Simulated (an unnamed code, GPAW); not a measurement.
# Ballistic transport through an Ir chain with a Sn atom bridging one bond, from relaxation to T(E), part 3 of 3

Aim: the conductance of an Ir chain with a Sn atom bridging one bond after relaxation, and whether geometry, basis or functional moves it most.

GPAW 26.7.0 and the unnamed code; unnamed-code plane waves; relaxation of the junction with the lead ends held; PAW set soft_1 (the session's first sound run).

So far, transmission at the Fermi level (one spin): step 3 (plane waves, PBE) 3.28; step 5 (single-zeta polarised basis, PBE, GPAW) 3.23; step 6 (minimal basis, PBE, GPAW) 3.19; step 7 (revPBE in the dzp basis: xc = "revPBE") 3.25; step 8 (the structure as built: geometry = "as built", PBE, GPAW) 4.03.

### 11. A varied run

One more run, with changed settings.

This step: GPAW LCAO, PAW setups; Landauer transmission from Green's functions with principal layers (ASE), zero bias (GPAW 26.7.0).

run.py reads:

```python
import json
import numpy as np
from ase import Atoms
from ase.transport.calculators import TransportCalculator
from gpaw import GPAW, FermiDirac
from gpaw.lcao.tools import get_lcao_hamiltonian
from scipy.linalg import eigh

# The junction with lead layers at both ends, along the third cell vector
device = Atoms(
    ['Ir', 'Ir', 'Ir', 'Ir', 'Ir', 'Ir', 'Ir', 'Ir', 'Sn', 'Ir', 'Ir', 'Ir', 'Ir', 'Ir', 'Ir', 'Ir', 'Ir'],
    positions=[
        [4.50000, 4.50000, 1.15000],
        [4.50000, 4.50000, 3.45000],
        [4.50000, 4.50000, 5.75000],
        [4.50000, 4.50000, 8.05000],
        [4.50000, 4.50000, 10.35000],
        [4.50000, 4.50000, 12.65000],
        [5.02793, 5.02699, 14.88952],
        [4.57951, 4.58125, 17.20596],
        [6.16117, 6.15388, 18.49998],
        [4.57997, 4.58104, 19.79244],
        [5.02629, 5.02553, 22.11020],
        [4.50000, 4.50000, 24.35000],
        [4.50000, 4.50000, 26.65000],
        [4.50000, 4.50000, 28.95000],
        [4.50000, 4.50000, 31.25000],
        [4.50000, 4.50000, 33.55000],
        [4.50000, 4.50000, 35.85000]],
    cell=[[9.0, 0.0, 0.0], [0.0, 9.0, 0.0], [0.0, 0.0, 37.0]],
    pbc=True)

# One principal layer of the lead: the first 5 atoms of the device
lead = Atoms(
    ['Ir', 'Ir', 'Ir', 'Ir', 'Ir'],
    positions=[
        [4.50000, 4.50000, 1.15000],
        [4.50000, 4.50000, 3.45000],
        [4.50000, 4.50000, 5.75000],
        [4.50000, 4.50000, 8.05000],
        [4.50000, 4.50000, 10.35000]],
    cell=[[9.0, 0.0, 0.0], [0.0, 9.0, 0.0], [0.0, 0.0, 11.5]],
    pbc=True)

settings = dict(mode='lcao', basis='cc-pVDZ', xc='PBE', h=0.2,
                occupations=FermiDirac(0.1), maxiter=100,
                mixer=dict(beta=0.1, nmaxold=8, weight=100.0),
                convergence=dict(density=0.0001))
energies = np.arange(-2, 2 + 1e-9, 0.025)
eta = 0.0001
n1, n2 = 1, 1
# k and -k transmit alike, so half of the mesh across the current serves
mesh = [(i, j) for i in range(n1) for j in range(n2) if (i, j) <= (-i % n1, -j % n2)]
weights = np.array([1 if (i, j) == (-i % n1, -j % n2) else 2 for i, j in mesh]) / (n1 * n2)


def ground_state(atoms, size, txt):
    atoms.calc = GPAW(kpts={'size': size, 'gamma': True}, symmetry={'tolerance': 1e-3}, txt=txt, **settings)
    atoms.get_potential_energy()
    return atoms.calc.get_fermi_level()


def blocks(atoms, fermi, points, nz, cells):
    """H - E_F S and S between cell 0 and the cells above it, at each point across the current."""
    kz = np.arange(nz) / nz
    calc = atoms.calc.fixed_density(kpts=[(*k, z) for k in points for z in kz], symmetry='off', txt=None)
    H, S = get_lcao_hamiltonian(calc)
    H = (H - fermi * S).reshape(len(H), len(points), nz, *S.shape[1:])
    S = S.reshape(H.shape[1:])
    phases = [np.exp(-2j * np.pi * kz * R) / nz for R in cells]
    return [(np.einsum('skzij,z->ksij', H, p), np.einsum('kzij,z->kij', S, p)) for p in phases]


def pair(a, b):
    return np.block([[a, b], [b.T.conj(), a]])


def count_channels(h, s, cells, nk=240):
    """Half the number of times that the lead's bands cross each energy, unfolded to its shortest repeat."""
    b = len(h) // cells
    bands = []
    for k in (np.arange(nk + 1) + 0.5) / nk:
        hk, sk = h[:b, :b].copy(), s[:b, :b].copy()
        for R in range(1, cells):
            phase, block = np.exp(2j * np.pi * k * R), slice(R * b, (R + 1) * b)
            hk += h[:b, block] * phase + (h[:b, block] * phase).T.conj()
            sk += s[:b, block] * phase + (s[:b, block] * phase).T.conj()
        w, u = eigh(sk)
        x = u[:, w > 1e-5] / w[w > 1e-5]**0.5  # drop near-dependent combinations
        bands.append(np.r_[eigh(x.T.conj() @ hk @ x, eigvals_only=True), [1e9] * (w <= 1e-5).sum()])
    below = np.array(bands)[:, :, None] < energies
    return (below[1:] != below[:-1]).sum((0, 1)) / 2


fermi_lead = ground_state(lead, (1, 1, 10), 'lead.txt')
fermi_device = ground_state(device, (1, 1, 2), 'device.txt')
T, channels, eigen, tail, misfit, shifts = [], [], [], 0.0, 0.0, []
for first in range(0, len(mesh), 384):
    points = [(i / n1, j / n2) for i, j in mesh[first:first + 384]]
    (H0k, S0k), (H1k, S1k), (H2k, _) = blocks(lead, fermi_lead, points, 5, range(3))
    [(Hk, Sk)] = blocks(device, fermi_device, points, 2, [0])
    tail = max(tail, abs(H2k).max())
    for H0, S0, H1, S1, H, S in zip(H0k, S0k, H1k, S1k, Hk, Sk):
        n = len(S0)
        # Shift the lead onto the potential of the device's first layer
        shift = ((H[:, 0, 0] - H0[:, 0, 0]) / S0[0, 0]).real.mean()
        shifts.append(shift)
        misfit = max(misfit, abs(H[:, :n, :n] - H0 - shift * S0).max())
        Tk, Ck, Ek = [], [], []
        for s in range(len(H)):
            t = s % len(H0)  # a lead without moments serves both spins
            h1, s1 = pair(H0[t] + shift * S0, H1[t] + shift * S1), pair(S0, S1)
            leads = dict(h1=h1, s1=s1, energies=energies, eta=eta, eta1=eta, eta2=eta)
            calc = TransportCalculator(h=H[s], s=S, eigenchannels=3, **leads)
            Tk.append(calc.get_transmission())
            Ek.append(np.sort(calc.eigenchannels_ne, axis=0)[::-1])
            Ck.append(count_channels(h1, s1, 10))
        T.append(Tk)
        channels.append(Ck)
        eigen.append(Ek)
T, channels = np.array(T), np.array(channels)
mean, open_channels = np.einsum('kse,k->se', T, weights), np.einsum('kse,k->se', channels, weights)

print(f'basis functions: device {len(S)}, principal layer {n}')
print(f'Fermi level: lead {fermi_lead:.4f} eV, device {fermi_device:.4f} eV; lead shifted by {np.mean(shifts):.4f} eV')
print(f'largest coupling past the next layer {tail:.2e} eV, largest misfit of the first layer {misfit:.3f} eV')
print('  E-E_F (eV)   ' + 'T (one spin)  channels')
for e, t, c in zip(energies, mean.T, open_channels.T):
    print(f'{e:10.3f}  ', *[f'{x:11.4e}' for x in t], *[f'{x:9.4f}' for x in c])

kT = 8.617333e-5 * 300
fine = np.linspace(energies[0], energies[-1], 4001)
both = np.exp(np.interp(fine, energies, np.log(np.maximum(mean.sum(0) * 2 / len(mean), 1e-30))))
fermi = lambda mu: 1 / (1 + np.exp(np.clip((fine - mu) / kT, -200, 200)))
slope = fermi(0) * (1 - fermi(0)) / kT
G = np.trapezoid(both * slope, fine) / 2
seebeck = -np.trapezoid(both * slope * fine, fine) / (2 * G * 300) * 1e6
print(f'conductance at 300 K: {G:.5g} G0 a cell; thermopower {seebeck:.4g} uV/K')
bias = [0.1, 0.2, 0.5, 1.0, 1.5, 2.0]
current = [38.74 * np.trapezoid(both * (fermi(V / 2) - fermi(-V / 2)), fine) for V in bias]
for V, I in zip(bias, current):
    print(f'current from the zero-bias T(E) at {V} V: {I:.5g} uA')
zero = abs(energies).argmin()
json.dump(dict(energies=energies.tolist(), T=mean.tolist(), channels=open_channels.tolist(), G=G, seebeck=seebeck,
               bias=bias, current=current, tail=tail, misfit=misfit, shift=np.mean(shifts), n_device=len(S), n_lead=n,
               fermi=[fermi_lead, fermi_device], energy=device.get_potential_energy(),
               moments=device.get_magnetic_moments().tolist(), mesh=mesh, weights=weights.tolist(),
               T_k=T[:, :, zero].tolist(), eigen=np.array(eigen[0]).tolist()), open('result.json', 'w'))
```

Run with:

```bash
$ OMP_NUM_THREADS=1 OPENBLAS_NUM_THREADS=1 python run.py
```

The input was rejected at the start.

The program's message: “FileNotFoundError: Could not find required basis set file "Ir.cc-pVDZ.basis".”

The change that led to it: basis = "cc-pVDZ".

### 12. Summary of results

| Property | Result |
| --- | --- |
| conductance | 3.20 G₀ |
| transmission at the Fermi level, mean of the spins | 3.25 |

**Reading.** In the dzp basis the junction conducts 3.20 G₀ at 300 K, with T = 3.25 a spin at the Fermi level; the sz basis reaches that conductance within 10 %. Relaxation moved atoms by up to 1.7 Å and took the conductance from 3.98 to 3.20 G₀, as a ratio a larger change than the step from dzp to the minimal basis. Plane waves (PBE) give T = 3.28 there. At the Fermi level the three most open eigenchannels pass 0.97, 0.95 and 0.79. Measured against the first run (pw-pbe), the nearest curve is that of dzp-revPBE (r.m.s. 0.19) and the farthest that of asbuilt (1.1). Moves of this size go well beyond a change of bond lengths: the free chain atoms or the scatterer took up a new arrangement, and the name in the title describes the start. The leads kept an estimated spacing and the cell its length, so the junction may be under some tension or compression. The run had no spin polarisation, so a magnetic state, which chains and small molecules with open shells often have, wasn't tested. Spin-orbit coupling is left out, which matters for the heavy atoms here. An evenly spaced straight chain is an idealisation: free chains tend to dimerise, zigzag or, where a band edge lies near the Fermi level, turn magnetic. The currents use the zero-bias T(E) throughout, which holds only while the bias is small against the distance to the nearest feature. The thermopower isn't quoted: it samples T(E) farther from the Fermi level than the conductance does, and the energy grid wasn't tested for it.

[Logs are printed without paths, hosts, clocks, repeated set-up lines and the standing remarks that a program may print on its own settings, such as how far it seeks lower states.]

[Hosts, paths, dates, database ids (printed as entryN), source tags and the programs' standing remarks are cut or masked in the printed files.]
